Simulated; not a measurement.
# What NaTaS3 (model cell, started as cubic perovskite with Ta in the octahedra) distorts into, part 3 of 3

Which phase does NaTaS3 (model cell, started as cubic perovskite with Ta in the octahedra) fall into along its unstable mode, and how much energy does it gain?

DFT PBE, scalar-relativistic, plane waves, PAW; PAW set soft_1.

So far. Step 5 (Energy along the mode, all amplitudes (two of the runs …): The lowest of the steps tried is at 0.04 Å, 1.12 meV/atom below the parent; the bottom of the well need not coincide with a step. Step 7 (The new phase in its own primitive cell): The largest force component left is 0.71 meV/Å and the pressure is -0.004 GPa, within the tolerances set. The cell now holds 22.63 Å³/atom. The relaxed cell has a = 6.843, c = 9.666 Å (conventional setting).

The structure was built from a prototype and need not be the compound's stable phase.

## (8) Modes of the new phase, k-mesh 6×6×6

A relaxed structure may still be a saddle point, so its zone-centre modes are computed. No field response is asked.

The input, input.yaml:

```yaml
crystal:
  lattice:
    - [-3.4212871594, 3.4212871594, 4.8332400076]
    - [3.4212871594, -3.4212871594, 4.8332400076]
    - [3.4212871594, 3.4212871594, -4.8332400076]
  atoms:
    - { symbol: Na, position: [0.75, 0.75, 0.0] }
    - { symbol: Na, position: [0.25, 0.25, 0.0] }
    - { symbol: Ta, position: [0.0, 0.5, 0.5] }
    - { symbol: Ta, position: [0.5, 0.0, 0.5] }
    - { symbol: S, position: [0.75, 0.25, 0.5] }
    - { symbol: S, position: [0.25, 0.75, 0.5] }
    - { symbol: S, position: [0.7547692693, 0.2547692693, 0.0095385386] }
    - { symbol: S, position: [0.2452307307, 0.7452307307, 0.9904614614] }
    - { symbol: S, position: [0.2547692693, 0.2452307307, 0.5] }
    - { symbol: S, position: [0.7452307307, 0.7547692693, 0.5] }
kpoints:
  mp_grid: { grid: [6, 6, 6] }
hamiltonian:
  xc: pbe
  pseudopotentials: { kind: paw, paw: { folder: soft_1 } }
scf:
  occupations: { method: methfessel_paxton, width: 0.2 }
output:
  eigenvalues: true
phonons:
  method: dfpt
```

Started as:

```console
$ dft run input.yaml --threads 4 --pin off --max-ram 16384MiB --backend cpu --events-out ev --progress --plain --runs-dir out
```

Numbers of over 12 decimals in the logs are rounded to 6 here.

Log:

```text
[...]
Crystal: 10 atoms, lattice volume = 226.296 Å³
Basis set: ecut = 420 eV, 4477 PW (Γ), exchange–correlation on 96×96×96 points (8 copies of the dense FFT grid, shifted against one another)
Bands: 50, of which v1, the nominal top of the filled ones, is band 40 counted from 1 (39 counted from 0)
Symmetry: 16 space group operations
k-points: 112 of 216 (irreducible under 1 space group operation, time reversal used)
[...]
SCF iter   1: F=—  HF=-28261.041073 eV  |F-HF|=—  |Δ(HF+E_count)|=         —  Δρ=3.76e-2  dr2=2.22e0  ethr=3.10e-3  ⟨swp⟩=7.9  Hψ=23246  notcnv=0
[...]
SCF iter  11: F=-28260.259666 eV  HF=-28260.259666 eV  |F-HF|=3.64e-12  |Δ(HF+E_count)|=  3.86e-10  S|Δr|=    0.00e0  Δρ=5.02e-8  dr2=6.86e-12  ethr=1.00e-12  ⟨swp⟩=13.9  Hψ=33315  notcnv=0
SCF 1 converged in 11 iterations: F = -28260.259666 eV  dr2 = 6.86e-12
[...]
DFPT response loops at Γ: preconditioner auto → Kerker (q_TF=auto, 2.294 Å⁻¹) (partly filled bands, converged f_vac=0.031); β = 1.00, the filter's whole step (`scf.mixing.beta` (0.50) is not read by the response loops under this deck's `scf.mixing.preconditioner`; to damp them name `kerker` or `kerker_dos`, under which they read `scf.mixing.beta`, and type it under 1.00, their step now; both keys bind the ground state too); Broyden in place of MSR1
SCF converged after 11 iterations
[...]
Free energy (F): -28260.259666 eV
[...]
Internal energy: -28260.271366 eV  (E = F + TS)
E sigma→0 (E₀):  -28260.262591 eV
Entropy (-TS):   0.011700 eV (1.170 meV/atom)
Fermi energy:    6.223336 eV
[...]
--- Band table (eV; the first three rows and the last of 112) ---
  k-point 0: bands = [... 36 lower, 5.5391, 5.6127, 5.6796, 5.6796, 6.3439, 6.3439, 6.4028, 8.1564, ... 6 higher]
  k-point 1: bands = [... 36 lower, 5.3587, 5.6924, 5.9082, 5.9383, 6.3381, 6.7793, 6.8110, 8.1800, ... 6 higher]
  k-point 2: bands = [... 36 lower, 4.9512, 5.3633, 5.3653, 5.7183, 6.3268, 7.9814, 7.9894, 8.1979, ... 6 higher]
  k-point 111: bands = [... 36 lower, 4.5492, 5.3635, 5.3635, 5.6590, 6.3863, 8.1920, 8.5399, 8.5399, ... 6 higher]
--- Phonons (Γ-DFPT): 8 representative perturbations + reference, on 112 of 216 k-points (Σ response iterations 28) ---
  k mesh reduced under 1 symmetry operation, with k and −k counted as one. Each operation leaves every solved perturbation unchanged. A smaller set is not used because it would not reduce the number of displacements times k-points to solve
  ASR residual: 9.777e-5 → 0.000e0 eV/Å²; symmetrization residual: 1.242e-5 eV/Å²
  ASR residual per site (eV/Å²): 8.36e-5 8.36e-5 9.78e-5 9.78e-5 3.51e-5 3.51e-5 5.51e-6 5.51e-6 5.51e-6 5.51e-6
  Γ frequencies (cm⁻¹): -102.72 -102.72 -97.85 -39.49 -39.49 -38.80 -20.00 -20.00 -17.92 0.00 0.00 0.00 19.98 41.57 41.57 84.85 95.74 95.74 97.00 162.81 163.62 163.62 205.42 207.07 207.07 238.98 332.53 339.90 339.90 492.91
  non-analytic LO–TO correction: not included (Born effective charges unavailable; polar crystals: no LO–TO splitting at Γ)
```

It took 6.4 min on 4 threads of Arm Neoverse V1, shared host; peak memory 3.7 GiB; 25 min of CPU time.

This step gave:

```yaml
sum_rule_residual_before_enforcement: 9.78e-5 eV/Å²
point_group: 4/mmm
highest_optical_mode_at_the_zone_centre_no_lo_to_term: 492.9 cm⁻¹
lowest_optical_zone_centre_mode: -102.7 cm⁻¹
```

Patterns of degenerate modes are one choice out of their space. Modes at Γ, with each element's share of the kinetic energy (negative means imaginary):

```
mode  frequency (cm⁻¹)  symmetry  Na %  Ta %  S %
   1            -102.7        Eg     0     0  100
   2            -102.7        Eg     0     0  100
   3             -97.8       B1g     0     0  100
   4             -39.5        Eu    91     2    7
   5             -39.5        Eu    91     2    7
   6             -38.8       A2u    89     1   10
   7             -20.0        Eg   100     0    0
   8             -20.0        Eg   100     0    0
   9             -17.9       A2g   100     0    0
  10               0.0  acoustic     8    60   32
  11               0.0  acoustic     8    60   32
  12               0.0  acoustic     8    60   32
  13              20.0       A2u     4    37   59
  14              41.6        Eu     1    41   58
  15              41.6        Eu     1    41   58
  16              84.8       B2g     0     0  100
  17              95.7        Eu     0     0  100
  18              95.7        Eu     0     0  100
  19              97.0       B1u     0     0  100
  20             162.8       B1u     0   100    0
  21             163.6        Eu     0    92    8
  22             163.6        Eu     0    92    8
  23             205.4       A2g     0     0  100
  24             207.1        Eg     0     0  100
  25             207.1        Eg     0     0  100
  26             239.0       A1g     0     0  100
  27             332.5       A2u     0     1   99
  28             339.9        Eu     0     4   96
  29             339.9        Eu     0     4   96
  30             492.9       B2g     0     0  100
```

Displacements in mode 1 (-102.7 cm⁻¹), the largest set to 1:
```
Na1  0.01  0.00  0.00
Na2 -0.01  0.00  0.00
Ta3  0.00  0.00  0.00
Ta4  0.00  0.00  0.00
S5  -1.00 -0.02  0.00
S6   1.00  0.02  0.00
S7   0.00  0.00  0.72
S8   0.00  0.00 -0.72
S9   0.00  0.00  0.70
S10  0.00  0.00 -0.70
```

Displacements in mode 23 (205.4 cm⁻¹), the largest set to 1:
```
Na1  0.00  0.00  0.03
Na2  0.00  0.00 -0.03
Ta3  0.00  0.00  0.00
Ta4  0.00  0.00  0.00
S5   0.00  0.00  0.00
S6   0.00  0.00  0.00
S7   1.00 -1.00  0.00
S8  -1.00  1.00  0.00
S9   1.00  1.00  0.00
S10 -1.00 -1.00  0.00
```

Before it was imposed, the acoustic sum rule was missed by 9.8e-5 eV/Å². Small misses are needed for a sound result but don't prove that mesh and cutoff are converged. The lowest optical mode is imaginary, 102.7i cm⁻¹, so the energy falls along it.

## (9) What came out

```yaml
unstable_mode_of_the_parent: q = (-0.5, -0.5, -0.5), 143i cm⁻¹
depth_at_the_lowest_point_sampled: 1.12 meV/atom
largest_atomic_shift_at_that_point: 0.04 Å
space_group_reached_within_0p01_a: I4/mcm
energy_gained_over_the_parent_first_relaxation_on_the_mesh_of_the_frozen_mode: 1.20 meV/atom
volume_per_atom_phase_reached: 22.6 Å³
gap_on_the_k_mesh_phase_reached: 0.193 eV
lowest_optical_zone_centre_mode_phase_reached: -103 cm⁻¹
highest_optical_mode_at_the_zone_centre_no_lo_to_term_phase_reached: 493 cm⁻¹
```

Along this mode the structure falls into I4/mcm, 1.20 meV/atom below the parent. At the parent's cell the well is 1.117 meV/atom deep on the steps tried, with its lowest point at a shift of 0.04 Å. Relaxing atoms and cell changes the gain by +0.08 meV/atom against the lowest step (energies at zero smearing). The new phase still has an imaginary mode at the zone centre of its cell, so it is a saddle point on the way to a lower structure. Of the 6 patterns followed to their end from this parent, this one ends 78.3 meV/atom above the lowest, Imma. Another end point lies within 1 meV/atom; how such a difference moves with mesh and cutoff was not tested. Each path keeps the symmetry of its pattern, so a lower phase may lie along a pattern not tried. With no gap, or one that is small against the smearing, the frequencies hang on the k mesh and the smearing, most of all near Kohn anomalies. Spin-orbit coupling is left out, which can matter for the heavy elements here. A phonon run warned that its eigensolver left some bands unconverged in a pass. The starting cell was built on a prototype and not taken from a measurement, so the phase need not exist.

[Logs are printed without paths, hosts, clocks, repeated set-up lines and the standing remarks that a program may print on its own settings, such as how far it seeks lower states.]

[Hosts, paths, dates, database ids (printed as entryN), source tags and the programs' standing remarks are cut or masked in the printed files.]
